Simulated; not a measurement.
# 1 ML Fe on Re(0001), fcc site, 2 substrate layers: parallel and opposed starts

Aim: find out whether 1 ML Fe on Re(0001), fcc site, 2 substrate layers carries moments, and which collinear order costs least.

Calculated with an electronic-structure code; PBE; plane-wave spin-polarised DFT, collinear, PAW, self-consistent single point; PAW set soft_1.

### 1. Starting point

The cell holds 3 atoms: 2 Re and 1 Fe. Cell: a = 2.761 Å, b = 2.761 Å, c = 18.334 Å, α = 90.0°, β = 90.0°, γ = 120.0°. pseudomorphic film on the measured substrate lattice, hard-sphere layer spacings, unrelaxed, 14 A of vacuum. Vacuum lies along c.

### 2. Order 1, typed as ferro +

The first start has every moment pointing the same way.

Input file input.yaml:

```yaml
crystal:
  lattice:
    - [2.7608, 0.0, 0.0]
    - [-1.3804, 2.390923, 0.0]
    - [0.0, 0.0, 18.334104]
  atoms:
    - { symbol: Re, position: [0.0, 0.0, 0.381802] }
    - { symbol: Re, position: [0.666667, 0.333333, 0.503384] }
    - { symbol: Fe, position: [0.333333, 0.666667, 0.618198], spin: 2.8 }
magnetization:
  spin_polarized: true
kpoints:
  mp_grid: { grid: [14, 14, 1] }
hamiltonian:
  xc: pbe
  pseudopotentials: { kind: paw, paw: { folder: soft_1 } }
scf:
  occupations: { method: fermi_dirac, width: 0.1 }
  lower_state_search: "off"
checkpoint:
  write: ground.run
  compress: false
  write_wavefunctions: false
  write_every: 100000
```

Started as:

```sh
$ dft run input.yaml --threads 4 --pin off --max-ram 8192MiB --backend cpu --events-out ev --progress --plain --runs-dir out
```

Numbers of over 12 decimals in the logs are rounded to 6 here.

The program printed:

```text
Warning: the atoms were moved onto the symmetric positions of the space group found under crystal.symmetry.tolerance 1.0e-5 (fractional; no operation is sought that the atoms, as they stand in a round, miss by more than twice it, and no atom is moved by as much as it), and the run uses the moved positions. Before a round's move an operation carried an atom to 2.76e-6 Å from where it should land, the largest such dist [...]
Engine: dft, aarch64-unknown-linux-gnu
Pseudopotentials: kind: paw
Pseudopotential: Re, paw, valence charge 15, recommended cutoff 420 eV (normal), soft_1/Re.paw
Pseudopotential: Fe, paw, valence charge 16, recommended cutoff 420 eV (normal), soft_1/Fe.paw
Functional definition: PBE
  parameter kappa = 0.804
  parameter beta = 0.066725
  exchange = pbe_x(kappa = kappa, mu = beta*pi^2/3)
  correlation = pbe_c(beta = beta)
Crystal: 3 atoms, lattice volume = 121.021 Å³
Basis set: ecut = 420 eV, 2359 PW (Γ)
Bands: 30, of which v1, the nominal top of the filled ones, is band 23 counted from 1 (22 counted from 0)
Symmetry: 6 space group operations
Space group: P3m1 (ITA 156), of the structure as read, at distance tolerance 4.9e-5 Å
Magnetic group: BNS 156.49 (UNI 1279), of the structure as read, at distance tolerance 4.9e-5 Å
k-points: 24 of 196 (time reversal used)
Non-local potential: Re, projectors of the file, l = 0: 3, l = 1: 2, l = 2: 2, l = 3: 1
Non-local potential: Fe, projectors of the file, l = 0: 3, l = 1: 2, l = 2: 3, l = 3: 1
PAW form: soft (Blöchl's): semilocal exchange-correlation on the pseudo side does not see the compensation charge
PAW one-centre angular grid: Re, 590 points (default); XC on 64 Gauss nodes
PAW one-centre angular grid: Fe, 590 points (default); XC on 64 Gauss nodes
Initial density: superposition of atomic densities (neutral atoms: chi_scale 0, normalization atom)
Starting moments: Σ|m| = 2.8 μB on 1 of 3 sites
Initial wavefunctions: pseudopotential atomic-orbital guess
Functional: x = pbe(κ = 0.804, μ = 0.219515), c = pbe(β = 0.066725)
SCF iter   1: F=—  HF=-26218.013618 eV  |F-HF|=—  |Δ(HF+E_count)|=         —  Δρ=4.97e-2 (↑2.24e-2 ↓4.97e-2)  dr2=2.54e1  dr2_m=3.62e-1  M=2.330 μB ∫|m|=2.426 μB  β_m=0.30  ethr=3.10e-3  ⟨swp⟩=8.2  Hψ=7116  notcnv=0
preconditioner: auto → LDOS  [metal: Δε(μ)=0.028 eV  Ē_g=5.464 eV  σ=0.100 eV  W_gap=0.07  n_scr=12 (ndim 8)  ℏωp=15.8 eV  f_vac=0.551  D(μ)=3.46/eV (n_scr^D=12)]
spin=Collinear: LDOS preconditioning applied to the charge; magnetization (m = ρ↑ − ρ↓) channel mixes plain (no charge-response kernel on spin).
SCF iter   2: F=—  HF=-26216.969592 eV  |F-HF|=—  |Δ(HF+E_count)|=    1.04e0  Δρ=2.39e-2 (↑1.42e-2 ↓2.39e-2)  dr2=8.37e0  dr2_m=6.48e-2  M=2.454 μB ∫|m|=2.586 μB  β_m=0.30  ethr=3.10e-3  ⟨swp⟩=2.3  Hψ=2619  notcnv=0  defer=5
SCF iter   3: F=—  HF=-26216.562294 eV  |F-HF|=—  |Δ(HF+E_count)|=   4.07e-1  Δρ=7.38e-3 (↑7.38e-3 ↓6.24e-3)  dr2=2.50e-1  dr2_m=2.55e-2  M=2.619 μB ∫|m|=2.778 μB  β_m=1.00  ethr=3.10e-3  ⟨swp⟩=2.3  Hψ=2290  notcnv=0  defer=5
SCF iter   4: F=—  HF=-26216.596811 eV  |F-HF|=—  |Δ(HF+E_count)|=   3.45e-2  Δρ=4.63e-3 (↑4.62e-3 ↓4.63e-3)  dr2=1.91e-2  dr2_m=1.94e-2  M=2.711 μB ∫|m|=2.943 μB  β_m=1.00  ethr=5.44e-4  ⟨swp⟩=2.5  Hψ=2609  notcnv=0  defer=3
SCF iter   5: F=—  HF=-26216.600884 eV  |F-HF|=—  |Δ(HF+E_count)|=   4.07e-3  Δρ=3.19e-3 (↑1.89e-3 ↓3.19e-3)  dr2=4.33e-2  dr2_m=4.36e-3  M=2.763 μB ∫|m|=3.018 μB  β_m=1.00  ethr=4.16e-5  ⟨swp⟩=2.1  Hψ=1861  notcnv=0  defer=2
SCF iter   6: F=—  HF=-26216.610800 eV  |F-HF|=—  |Δ(HF+E_count)|=   9.92e-3  Δρ=2.21e-3 (↑1.10e-3 ↓2.21e-3)  dr2=4.75e-2  dr2_m=1.16e-3  M=2.791 μB ∫|m|=3.054 μB  β_m=0.30  ethr=4.16e-5  ⟨swp⟩=1.3  Hψ=1472  notcnv=0
Mixer restart at iter 6: flushing history
spin-set hold released at iteration 6 (site moments contracting): the magnetisation degrees of freedom join the quasi-Newton model from the next iteration; the mixer history was flushed
SCF iter   7: F=—  HF=-26216.621471 eV  |F-HF|=—  |Δ(HF+E_count)|=   1.07e-2  Δρ=2.46e-3 (↑9.22e-4 ↓2.46e-3)  dr2=4.53e-2  dr2_m=1.88e-3  M=2.806 μB ∫|m|=3.071 μB  β_m=0.55  ethr=4.16e-5  ⟨swp⟩=1.3  Hψ=1498  notcnv=0
SCF iter   8: F=—  HF=-26216.633231 eV  |F-HF|=—  |Δ(HF+E_count)|=   1.18e-2  Δρ=1.43e-3 (↑4.81e-4 ↓1.43e-3)  dr2=1.57e-2  dr2_m=8.04e-4  M=2.845 μB ∫|m|=3.117 μB  β_m=0.79  ethr=4.16e-5  ⟨swp⟩=2.0  Hψ=1785  notcnv=0
SCF iter   9: F=—  HF=-26216.633394 eV  |F-HF|=—  |Δ(HF+E_count)|=   1.63e-4  Δρ=8.52e-4 (↑8.52e-4 ↓4.12e-4)  dr2=1.80e-3  dr2_m=6.68e-5  M=2.844 μB ∫|m|=3.122 μB  β_m=0.67  ethr=3.42e-5  ⟨swp⟩=1.5  Hψ=1498  notcnv=0
SCF iter  10: F=—  HF=-26216.633209 eV  |F-HF|=—  |Δ(HF+E_count)|=   1.85e-4  Δρ=5.27e-4 (↑1.90e-4 ↓5.27e-4)  dr2=2.53e-4  dr2_m=1.35e-4  M=2.835 μB ∫|m|=3.114 μB  β_m=0.83  ethr=3.91e-6  ⟨swp⟩=2.1  Hψ=1997  notcnv=0
SCF iter  11: F=—  HF=-26216.633241 eV  |F-HF|=—  |Δ(HF+E_count)|=   3.27e-5  Δρ=1.37e-4 (↑1.37e-4 ↓8.87e-5)  dr2=2.60e-5  dr2_m=1.10e-5  M=2.833 μB ∫|m|=3.112 μB  β_m=0.90  ethr=5.49e-7  ⟨swp⟩=2.4  Hψ=2004  notcnv=0
SCF iter  12: F=—  HF=-26216.633256 eV  |F-HF|=—  |Δ(HF+E_count)|=   1.51e-5  Δρ=9.35e-5 (↑3.98e-5 ↓9.35e-5)  dr2=3.49e-5  dr2_m=1.26e-6  M=2.831 μB ∫|m|=3.111 μB  β_m=0.78  ethr=5.66e-8  ⟨swp⟩=2.9  Hψ=2795  notcnv=0
SCF iter  13: F=—  HF=-26216.633255 eV  |F-HF|=—  |Δ(HF+E_count)|=   1.46e-6  Δρ=3.35e-5 (↑1.44e-5 ↓3.35e-5)  dr2=6.15e-6  dr2_m=2.47e-7  M=2.832 μB ∫|m|=3.111 μB  β_m=0.89  ethr=5.66e-8  ⟨swp⟩=2.1  Hψ=1861  notcnv=0
SCF iter  14: F=—  HF=-26216.633256 eV  |F-HF|=—  |Δ(HF+E_count)|=   7.51e-7  Δρ=1.26e-5 (↑7.40e-6 ↓1.26e-5)  dr2=8.96e-7  dr2_m=4.79e-8  M=2.832 μB ∫|m|=3.111 μB  β_m=0.77  ethr=1.34e-8  ⟨swp⟩=1.9  Hψ=1826  notcnv=0
SCF iter  15: F=-26216.633256 eV  HF=-26216.633256 eV  |F-HF|=4.96e-8  |Δ(HF+E_count)|=   2.97e-8  Δρ=5.58e-6 (↑1.81e-6 ↓5.58e-6)  dr2=7.37e-8  dr2_m=7.17e-9  M=2.832 μB ∫|m|=3.111 μB  ethr=2.17e-10  ⟨swp⟩=2.0  Hψ=4600  notcnv=0
SCF 1 converged in 15 iterations: F = -26216.633256 eV  dr2 = 7.37e-8
  greatest PAW one-centre occupation: 1.001 electrons in one spin orbital (limit 2), on the Fe atom at site 2 (counted from 0), in its partial waves of l = 1
SCF converged after 15 iterations
Magnetization: 2.8316 μB (24.4158 up, 21.5842 down)
Absolute magnetization: 3.1147 μB (∫|ρ↑−ρ↓|, with the PAW one-centre terms)
Spin contamination: 0.2344 ħ² per cell (⟨S²⟩ above its minimum at these occupations)
Per-site moments (μB) at R_I (Å): [(0.139320, 1.130396), (-0.019412, 1.089168), (2.682468, 1.089168)]
Free energy (F): -26216.633256 eV
Harris-Foulkes:  -26216.633256 eV  (|F-HF|=4.96e-8)
Internal energy: -26216.496852 eV  (E = F + TS)
E sigma→0 (E₀):  -26216.565054 eV
Entropy (-TS):   -0.136403 eV (-45.468 meV/atom)
Fermi energy:    4.642397 eV
--- Per-component energies (eV) ---
  E_band       = -1156.326831
  E_kinetic    = 1366.223333
  E_local      = -42170.938367  (includes V_loc(G=0)·N_el)
  E_nonlocal   = 454.600059
  E_hartree    = 20269.907190
  E_xc         = -818.166412
  E_vxc        = -714.778153  (∫ρ·V_xc dr)
  E_paw        = -18793.028186  (= ΣΔE_a)
  E_vpaw       = -631.280811  (= ΣTr[D̂ρ^β])
  E_aug_tail   = -0.000935  (compensation charges beyond the density's cutoff)
  E_ewald      = 13474.906466
  E_smearing   = -0.136403  (= −TS)
  E_closure    = -0.000000  (closes the sum)
  Σ components = -26216.633256   (vs F -26216.633256, Δ=0.00e0)
```

The job ended after 9.6 s (4 threads of Arm Neoverse N1, shared host; peak memory 0.43 GiB).

In the SCF lines HF is the Harris–Foulkes energy and dr2 the Hartree energy of the density residual, in eV; the loop may stop once dr2 is under the threshold and the program's other checks hold. Hψ counts applications of the Hamiltonian.

Site moment by atom:

```tsv
atom	site moment (μB)
Re1	0.14
Re2	-0.02
Fe3	2.68
```

The run ends ferromagnetic, with moments up to 2.68 μB.

### 3. Run 2 (antiferro q=(0,1/2,0) +−)

Wavevectors q are in fractions of the reciprocal vectors of the first cell as typed.

Opposed moments come next; the k mesh has the same density, so that energies compare.

This order needs a doubled cell of 6 atoms.

input.yaml, the sections that differ from step 2:

```yaml
crystal:
  lattice:
    - [2.7608, 0.0, 0.0]
    - [-2.7608, 4.781846, 0.0]
    - [0.0, 0.0, 18.334104]
  atoms:
    - { symbol: Re, position: [0.0, 0.0, 0.381802] }
    - { symbol: Re, position: [0.0, 0.5, 0.381802] }
    - { symbol: Re, position: [0.666667, 0.1666665, 0.503384] }
    - { symbol: Re, position: [0.666667, 0.6666665, 0.503384] }
    - { symbol: Fe, position: [0.333333, 0.3333335, 0.618198], spin: 2.8 }
    - { symbol: Fe, position: [0.333333, 0.8333335, 0.618198], spin: -2.8 }
kpoints:
  mp_grid: { grid: [14, 7, 1] }
# magnetization, hamiltonian, scf, checkpoint: as in step 2
```

The program printed:

```text
[...]
Crystal: 6 atoms, lattice volume = 242.042 Å³
Basis set: ecut = 420 eV, 4719 PW (Γ)
Bands: 59, of which v1, the nominal top of the filled ones, is band 46 counted from 1 (45 counted from 0)
Symmetry: 2 space group operations
[...]
k-points: 32 of 98 (time reversal used)
[...]
Starting moments: Σ|m| = 5.6 μB on 2 of 6 sites
Starting magnetic order: antiferromagnet; a translation exchanges its spin sublattices: spin-degenerate at every k-point
[...]
SCF iter   1: F=—  HF=-52435.893795 eV  |F-HF|=—  |Δ(HF+E_count)|=         —  Δρ=3.63e-2 (↑3.63e-2 ↓3.63e-2)  dr2=4.10e1  dr2_m=7.51e-1  M=0.000 μB ∫|m|=4.661 μB  β_m=0.30  ethr=3.10e-3  ⟨swp⟩=9.2  Hψ=8654  notcnv=0  defer=8
[...]
SCF iter  15: F=-52433.412184 eV  HF=-52433.412184 eV  |F-HF|=2.03e-8  |Δ(HF+E_count)|=   8.10e-8  Δρ=1.86e-6 (↑1.86e-6 ↓1.86e-6)  dr2=2.72e-8  dr2_m=3.85e-9  M=0.000 μB ∫|m|=6.016 μB  ethr=1.09e-10  ⟨swp⟩=1.3  Hψ=6278  notcnv=0
SCF 1 converged in 15 iterations: F = -52433.412184 eV  dr2 = 2.72e-8
[...]
SCF converged after 15 iterations
Magnetization: 0.0000 μB (46.0000 up, 46.0000 down)
Absolute magnetization: 6.0262 μB (∫|ρ↑−ρ↓|, with the PAW one-centre terms)
[...]
Per-site moments (μB) at R_I (Å): [(0.037363, 1.130396), (-0.037363, 1.130396), (-0.041316, 1.089167), (0.041316, 1.089167), (2.660205, 1.089167), (-2.660205, 1.089167)]
Free energy (F): -52433.412184 eV
[...]
Internal energy: -52433.163528 eV  (E = F + TS)
E sigma→0 (E₀):  -52433.287856 eV
Entropy (-TS):   -0.248657 eV (-41.443 meV/atom)
Fermi energy:    4.615528 eV
[...]
```

Wall time 22 s (4 threads); peak memory 0.91 GiB.

Site moment by atom:

```tsv
atom	site moment (μB)
Re1	0.04
Re2	-0.04
Re3	-0.04
Re4	0.04
Fe5	2.66
Fe6	-2.66
```

The run ends antiferromagnetic, with moments up to 2.66 μB, 24.3 meV an atom below the first run in free energy.

### 4. The states side by side

Lowest of the starts tried; no proof of the ground state. Ranking, by row:

```tsv
typed order	final state	order kept	energy over the lowest (meV an atom)	energy (meV a magnetic atom)	largest moment (μB)	net moment (μB a cell)	atoms
antiferro q=(0,1/2,0) +-	antiferromagnetic	yes	0	0	2.66	0	6
ferro +	ferromagnetic	yes	24.28	72.84	2.682	2.832	3
```

### 5. What came out

| Item | Value |
| --- | --- |
| lowest state found | antiferromagnetic (typed antiferro q=(0,1/2,0) +−) |
| largest site moment in that state | 2.66 μB |
| net moment a cell in that state | 0 μB |
| next state | ferromagnetic, 72.8 meV a magnetic atom higher |

**Reading.** Of the runs that finished, the antiferromagnetic state from the start «antiferro q=(0,1/2,0) +−» lies lowest, with moments up to 2.66 μB, 73 meV a magnetic atom below the next, a ferromagnetic state. The moments on Fe change by no more than 1 % between the orders, so they keep their size. A coupling run on the lowest state with moments reads a negative rotation (-66 meV a cell at q = (0.35, -0.40, 0.00) of its cell, a point of a coarse mesh), so another order, collinear or not, may lie lower; for orders in the ranking the self-consistent energies outweigh this reading.

To bear in mind: Only free energies at a smearing of 0.1 eV are compared; with states at the Fermi level the differences shift at zero width. Only 2 distinct collinear end states were compared; further patterns, canted and longer-period orders are not in the ranking. The program's own search for lower states was off in the run that this rests on.

[Logs and program files are shortened in this print: banners, set-up blocks, solver, clock and traceback lines can be left out without a mark of their own.]

[Logs are printed without paths, hosts, clocks, repeated set-up lines and the standing remarks that a program may print on its own settings, such as how far it seeks lower states.]

[Hosts, paths, dates, database ids (printed as entryN), source tags and the programs' standing remarks are cut or masked in the printed files.]

[Where a cell is said to come from a database of computed structures, the database is the Materials Project.]
